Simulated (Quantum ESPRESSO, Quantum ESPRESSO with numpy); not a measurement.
# CdF2 (invented, CdI2 type): band edges, effective masses and transport, part 5 of 6

Aim: where do the bands of CdF2 (invented, CdI2 type) have their extrema, how heavy are electrons and holes, and what Seebeck coefficient follows?

Quantum ESPRESSO 7.5; DFT PBE, scalar-relativistic, plane waves, GBRV ultrasoft pseudopotentials.

So far, gap on the ground-state mesh (eV): step 2 (a first look on a coarse mesh) 3.17; step 3 (relaxation) 3.25. The relaxed cell has a = 3.547, c = 4.636 Å (conventional setting).

### Step 7. Curvature at the band edges

Central differences along 13 directions give the curvature at each extremum. Two step lengths are used, which the caption names.

bands.in

```
&control
  verbosity = 'high'
   calculation = 'bands'
   prefix = 'x'
   outdir = './tmp'
   pseudo_dir = './pseudo'
/
&system
  nbnd = 22
   ibrav = 0
   nat = 3
   ntyp = 2
   ecutwfc = 45.0
   ecutrho = 270.0
   occupations = 'fixed'
/
&electrons
  diago_full_acc = .true.
  diago_thr_init = 1.0d-9
   conv_thr = 1.0d-12
   mixing_beta = 0.7
   electron_maxstep = 100
/
ATOMIC_SPECIES
 Cd    112.4140  Cd.upf
 F      18.9984  F.upf
CELL_PARAMETERS angstrom
     3.546731474    0.000000000    0.000000000
    -1.773365737    3.071559557    0.000000000
     0.000000000    0.000000000    4.636120192
ATOMIC_POSITIONS crystal
 Cd     0.000000000   0.000000000   0.000000000
 F      0.333333333   0.666666667   0.216182014
 F      0.666666667   0.333333333   0.783817986
K_POINTS crystal
 159
   0.000000000  0.000000000  0.000000000 1
   0.004515839 -0.002257919  0.000000000 1
   0.000000000  0.003910831  0.000000000 1
   0.000000000  0.000000000  0.005902892 1
   0.003193180  0.001168785  0.000000000 1
   0.003193180 -0.004361965  0.000000000 1
   0.003193180 -0.001596590  0.004173975 1
   0.003193180 -0.001596590 -0.004173975 1
      [... 151 more points cut here ...]
```

Launch:

```sh
$ OMP_NUM_THREADS=1 mpirun -n 4 pw.x -nk 4 -in bands.in > bands.out
```

What it wrote:

```text
[banner, memory and clock lines left out]
Program PWSCF v.7.5

     Atomic positions and unit cell read from directory:
     ./tmp/x.save/

     Message from routine setup:
     using ibrav=0 with symmetry is DISCOURAGED, use correct ibrav instead

     G-vector sticks info

     bravais-lattice index     =            0
     lattice parameter (alat)  =       6.7024  a.u.
     unit-cell volume          =     340.8306 (a.u.)^3
     number of atoms/cell      =            3
     number of atomic types    =            2
     number of electrons       =        26.00
     number of Kohn-Sham states=           22
     kinetic-energy cutoff     =      45.0000  Ry
     charge density cutoff     =     270.0000  Ry
     Exchange-correlation=  SLA  PW   PBX  PBC
                           (   1   4   3   4   0   0   0)

     celldm(1)=   6.702351  celldm(2)=   0.000000  celldm(3)=   0.000000
     celldm(4)=   0.000000  celldm(5)=   0.000000  celldm(6)=   0.000000

     crystal axes: (cart. coord. in units of alat)
               a(1) = (   1.000000   0.000000   0.000000 )
               a(2) = (  -0.500000   0.866025   0.000000 )
               a(3) = (   0.000000   0.000000   1.307153 )

     reciprocal axes: (cart. coord. in units 2 pi/alat)
               b(1) = (  1.000000  0.577350 -0.000000 )
               b(2) = (  0.000000  1.154701  0.000000 )
               b(3) = (  0.000000 -0.000000  0.765021 )

     PseudoPot. # 1 for Cd read from file:
     ./pseudo/Cd.upf
     Pseudo is Ultrasoft + core correction, Zval = 12.0
     Using radial grid of  889 points,  6 beta functions with:
                l(1) =   0
                l(2) =   0
                l(3) =   1
                l(4) =   1
                l(5) =   2
                l(6) =   2
     Q(r) pseudized with  6 coefficients,  rinner =    1.000   1.000   1.000
                                                       1.000   1.000

     PseudoPot. # 2 for F  read from file:
     ./pseudo/F.upf
     Pseudo is Ultrasoft, Zval =  7.0
     Using radial grid of  799 points,  4 beta functions with:
                l(1) =   0
                l(2) =   0
                l(3) =   1
                l(4) =   1
     Q(r) pseudized with  8 coefficients,  rinner =    0.950   0.950   0.950

     atomic species   valence    mass     pseudopotential
     Cd               12.00   112.41400     Cd( 1.00)
     F                 7.00    18.99840     F ( 1.00)

     12 Sym. Ops., with inversion, found

   Cartesian axes

     site n.     atom                  positions (alat units)
         1        Cd     tau(   1) = (   0.0000000   0.0000000   0.0000000  )
         2        F      tau(   2) = (  -0.0000000   0.5773503   0.2825829  )
         3        F      tau(   3) = (   0.5000000   0.2886751   1.0245699  )

   Crystallographic axes

     site n.     atom                  positions (cryst. coord.)
         1        Cd     tau(   1) = (  0.0000000  0.0000000  0.0000000  )
         2        F      tau(   2) = (  0.3333333  0.6666667  0.2161820  )
         3        F      tau(   3) = (  0.6666667  0.3333333  0.7838180  )

     number of k points=   159
                       cart. coord. in units 2pi/alat
        k(    1) = (   0.0000000   0.0000000   0.0000000), wk =   0.0125786
        k(    2) = (   0.0045158   0.0000000   0.0000000), wk =   0.0125786
        k(    3) = (   0.0000000   0.0045158   0.0000000), wk =   0.0125786
        k(    4) = (   0.0000000   0.0000000   0.0045158), wk =   0.0125786
        k(    5) = (   0.0031932   0.0031932   0.0000000), wk =   0.0125786
        k(    6) = (   0.0031932  -0.0031932   0.0000000), wk =   0.0125786
        [...]

                       cryst. coord.
        k(    1) = (   0.0000000   0.0000000   0.0000000), wk =   0.0125786
        k(    2) = (   0.0045158  -0.0022579   0.0000000), wk =   0.0125786
        k(    3) = (   0.0000000   0.0039108   0.0000000), wk =   0.0125786
        k(    4) = (   0.0000000   0.0000000   0.0059029), wk =   0.0125786
        k(    5) = (   0.0031932   0.0011688   0.0000000), wk =   0.0125786
        k(    6) = (   0.0031932  -0.0043620   0.0000000), wk =   0.0125786
        [...]

     Dense  grid:    25539 G-vectors     FFT dimensions: (  36,  36,  45)

     Smooth grid:    13867 G-vectors     FFT dimensions: (  30,  30,  40)

     Dynamical RAM for                 wfc:       0.58 MB

     Dynamical RAM for     wfc (w. buffer):       0.58 MB

     Dynamical RAM for           str. fact:       0.78 MB

     Dynamical RAM for           local pot:       0.00 MB

     Dynamical RAM for          nlocal pot:       0.90 MB

     Dynamical RAM for                qrad:       2.64 MB

     Dynamical RAM for          rho,v,vnew:       2.50 MB

     Dynamical RAM for           G-vectors:       1.57 MB

     Dynamical RAM for          h,s,v(r/c):       0.09 MB

     Dynamical RAM for          <psi|beta>:       0.01 MB

     Dynamical RAM for                 psi:       1.17 MB

     Dynamical RAM for                hpsi:       1.17 MB

     Dynamical RAM for                spsi:       1.17 MB

     Dynamical RAM for      wfcinit/wfcrot:       1.18 MB

     Dynamical RAM for           addusdens:      18.61 MB

     The potential is recalculated from file :
     ./tmp/x.save/charge-density

     negative rho (up, down):  2.247E-02 0.000E+00
     Starting wfcs are   17 randomized atomic wfcs +    5 random wfcs

     Band Structure Calculation
     Davidson diagonalization with overlap

     Computing kpt #:     1  of    40 on this pool

     Computing kpt #:     2  of    40 on this pool

     Computing kpt #:     3  of    40 on this pool

     Computing kpt #:     4  of    40 on this pool

     Computing kpt #:     5  of    40 on this pool

     Computing kpt #:     6  of    40 on this pool

     Computing kpt #:     7  of    40 on this pool

     Computing kpt #:     8  of    40 on this pool

     Computing kpt #:     9  of    40 on this pool

     Computing kpt #:    10  of    40 on this pool

     Computing kpt #:    11  of    40 on this pool

     Computing kpt #:    12  of    40 on this pool

     Computing kpt #:    13  of    40 on this pool

     Computing kpt #:    14  of    40 on this pool

     Computing kpt #:    15  of    40 on this pool

     Computing kpt #:    16  of    40 on this pool

[...]
Computing kpt #:    33  of    40 on this pool

     Computing kpt #:    34  of    40 on this pool

     Computing kpt #:    35  of    40 on this pool

     Computing kpt #:    36  of    40 on this pool

     Computing kpt #:    37  of    40 on this pool

     Computing kpt #:    38  of    40 on this pool

     Computing kpt #:    39  of    40 on this pool

     Computing kpt #:    40  of    40 on this pool

     ethr =  1.00E-09,  avg # of iterations = 36.3

     End of band structure calculation

          k = 0.0000 0.0000 0.0000 (  1729 PWs)   bands (ev):

   -18.5715 -18.0641  -3.7800  -3.7800  -3.4345  -2.8040  -2.8040   0.0144
     0.4950   0.4950   1.1298   1.6199   1.6199   4.9344  10.8067  14.5291
    16.5025  16.5025  21.1097  21.5426  22.1369  22.1369

          k = 0.0045 0.0000 0.0000 (  1729 PWs)   bands (ev):

   -18.5715 -18.0641  -3.7799  -3.7799  -3.4344  -2.8041  -2.8041   0.0142
     0.4949   0.4950   1.1298   1.6197   1.6198   4.9349  10.8071  14.5291
    16.5011  16.5026  21.1112  21.5338  22.1371  22.1460

          k = 0.0000 0.0045 0.0000 (  1729 PWs)   bands (ev):

   -18.5715 -18.0641  -3.7799  -3.7799  -3.4344  -2.8041  -2.8041   0.0142
     0.4949   0.4950   1.1298   1.6197   1.6198   4.9349  10.8071  14.5291
    16.5011  16.5026  21.1112  21.5338  22.1371  22.1460

          k = 0.0000 0.0000 0.0045 (  1729 PWs)   bands (ev):

   -18.5715 -18.0641  -3.7800  -3.7800  -3.4344  -2.8040  -2.8040   0.0144
     0.4950   0.4950   1.1296   1.6199   1.6199   4.9348  10.8058  14.5301
    16.5026  16.5026  21.1094  21.5433  22.1363  22.1363

     [... levels at further points cut ...]
          k = 0.0261-0.6034-0.0261 (  1735 PWs)   bands (ev):

   -18.2924 -18.2195  -3.4476  -3.4225  -2.8932  -2.6885  -2.6422  -0.9206
    -0.5059  -0.2896   0.4465   1.3572   1.6679   8.8144  10.7639  13.9919
    15.2614  16.1959  16.7716  17.6284  20.8666  24.2220

     XML data file, pseudopotentials, collected wavefunctions
```

It took 16 s on 4 MPI ranks of Arm Neoverse V2, shared host; peak memory 0.09 GiB.

This step gave:

```
gap                             : 3.255 eV
least direct gap at the extrema : 3.314 eV
```

Principal masses from central differences at 0.008 and 0.03 1/Å; none where several bands meet, where no mass tensor could be fitted or where the gap at the point is too small for a parabola; 0.04 and 0.08 1/Å away from Γ, extrapolated to zero step, since the plane-wave count jumps with k. Band extrema:

| band | point | k1 | k2 | k3 | valleys in the zone | degeneracy | E - E_VBM (eV) | direct gap there (eV) | m1 (m_e) | m2 (m_e) | m3 (m_e) | DOS mass of one valley (m_e) | conductivity mass (m_e) | non-parabolicity (1/eV) |
| --- | --- | --- | --- | --- | --- | --- | --- | --- | --- | --- | --- | --- | --- | --- |
| conduction | Γ | 0 | 0 | 0 | 1 | 1 | 3.255 | 3.314 | 0.471 | 0.471 | 0.642 | 0.522 | 0.517 | - |
| valence | A | 0 | 0 | -0.5 | 1 | 2 | 0 | 4.595 | - | - | - | - | - | - |
| valence | M | 0 | -0.5 | 0 | 3 | 1 | -0.0026 | 7.169 | 1.05 | 5.68 | 13.2 | 4.29 | 2.49 | - |

Cartesian directions of the cell. Directional masses, by row:

| band | point | branch from the edge | offset from the edge (eV) | m along 100 (m_e) | m along 010 (m_e) | m along 001 (m_e) | m along 110 (m_e) | m along 101 (m_e) | m along 011 (m_e) | m along 111 (m_e) |
| --- | --- | --- | --- | --- | --- | --- | --- | --- | --- | --- |
| conduction | Γ | 1 | 0 | 0.471 | 0.471 | 0.642 | 0.471 | 0.543 | 0.543 | 0.517 |
| valence | A | 1 | 0 | 4.44 | 4.44 | 12.4 | 4.44 | 7.3 | 13.8 | 4.47 |
| valence | A | 2 | 0 | 0.989 | 0.989 | 12.4 | 0.989 | 1.78 | 1.6 | 1.53 |
| valence | M | 1 | 0 | 1.05 | 8.52 | 7.43 | 1.87 | 1.84 | 13.1 | 2.72 |

The band alignment (eV, zero at the valence-band maximum):

|  | energy (eV) |
| --- | --- |
| conduction Γ | 3.25 |
| valence A | 0.00 |
| valence A | 0.00 |
| valence M | 0.00 |

The refined gap is 3.255 eV, within a few meV of the value on the ground-state mesh.

### Step 8. Boltzmann transport at constant relaxation time

The bands are interpolated by star functions and summed on a fine mesh. With rigid bands and one relaxation time τ, the Seebeck coefficient is free of τ and the conductivities scale with it.

This step: DFT PBE, scalar-relativistic, plane waves, GBRV ultrasoft pseudopotentials (Quantum ESPRESSO with numpy post-processing).

Numbers from this step:

| Item | Value |
| --- | --- |
| hole density-of-states mass at 300 K | 18.1 m_e, all valleys |
| electron density-of-states mass at 300 K | 0.527 m_e, all valleys; rough where light |
| gap used | 3.255 eV |

[end of part 5 of 6]

[Launcher and loader lines and one remark on files are left out of these logs.]

[Logs are printed without paths, hosts, clocks, repeated set-up lines and the standing remarks that a program may print on its own settings, such as how far it seeks lower states.]

[Hosts, paths, dates, database ids (printed as entryN), source tags and the programs' standing remarks are cut or masked in the printed files.]
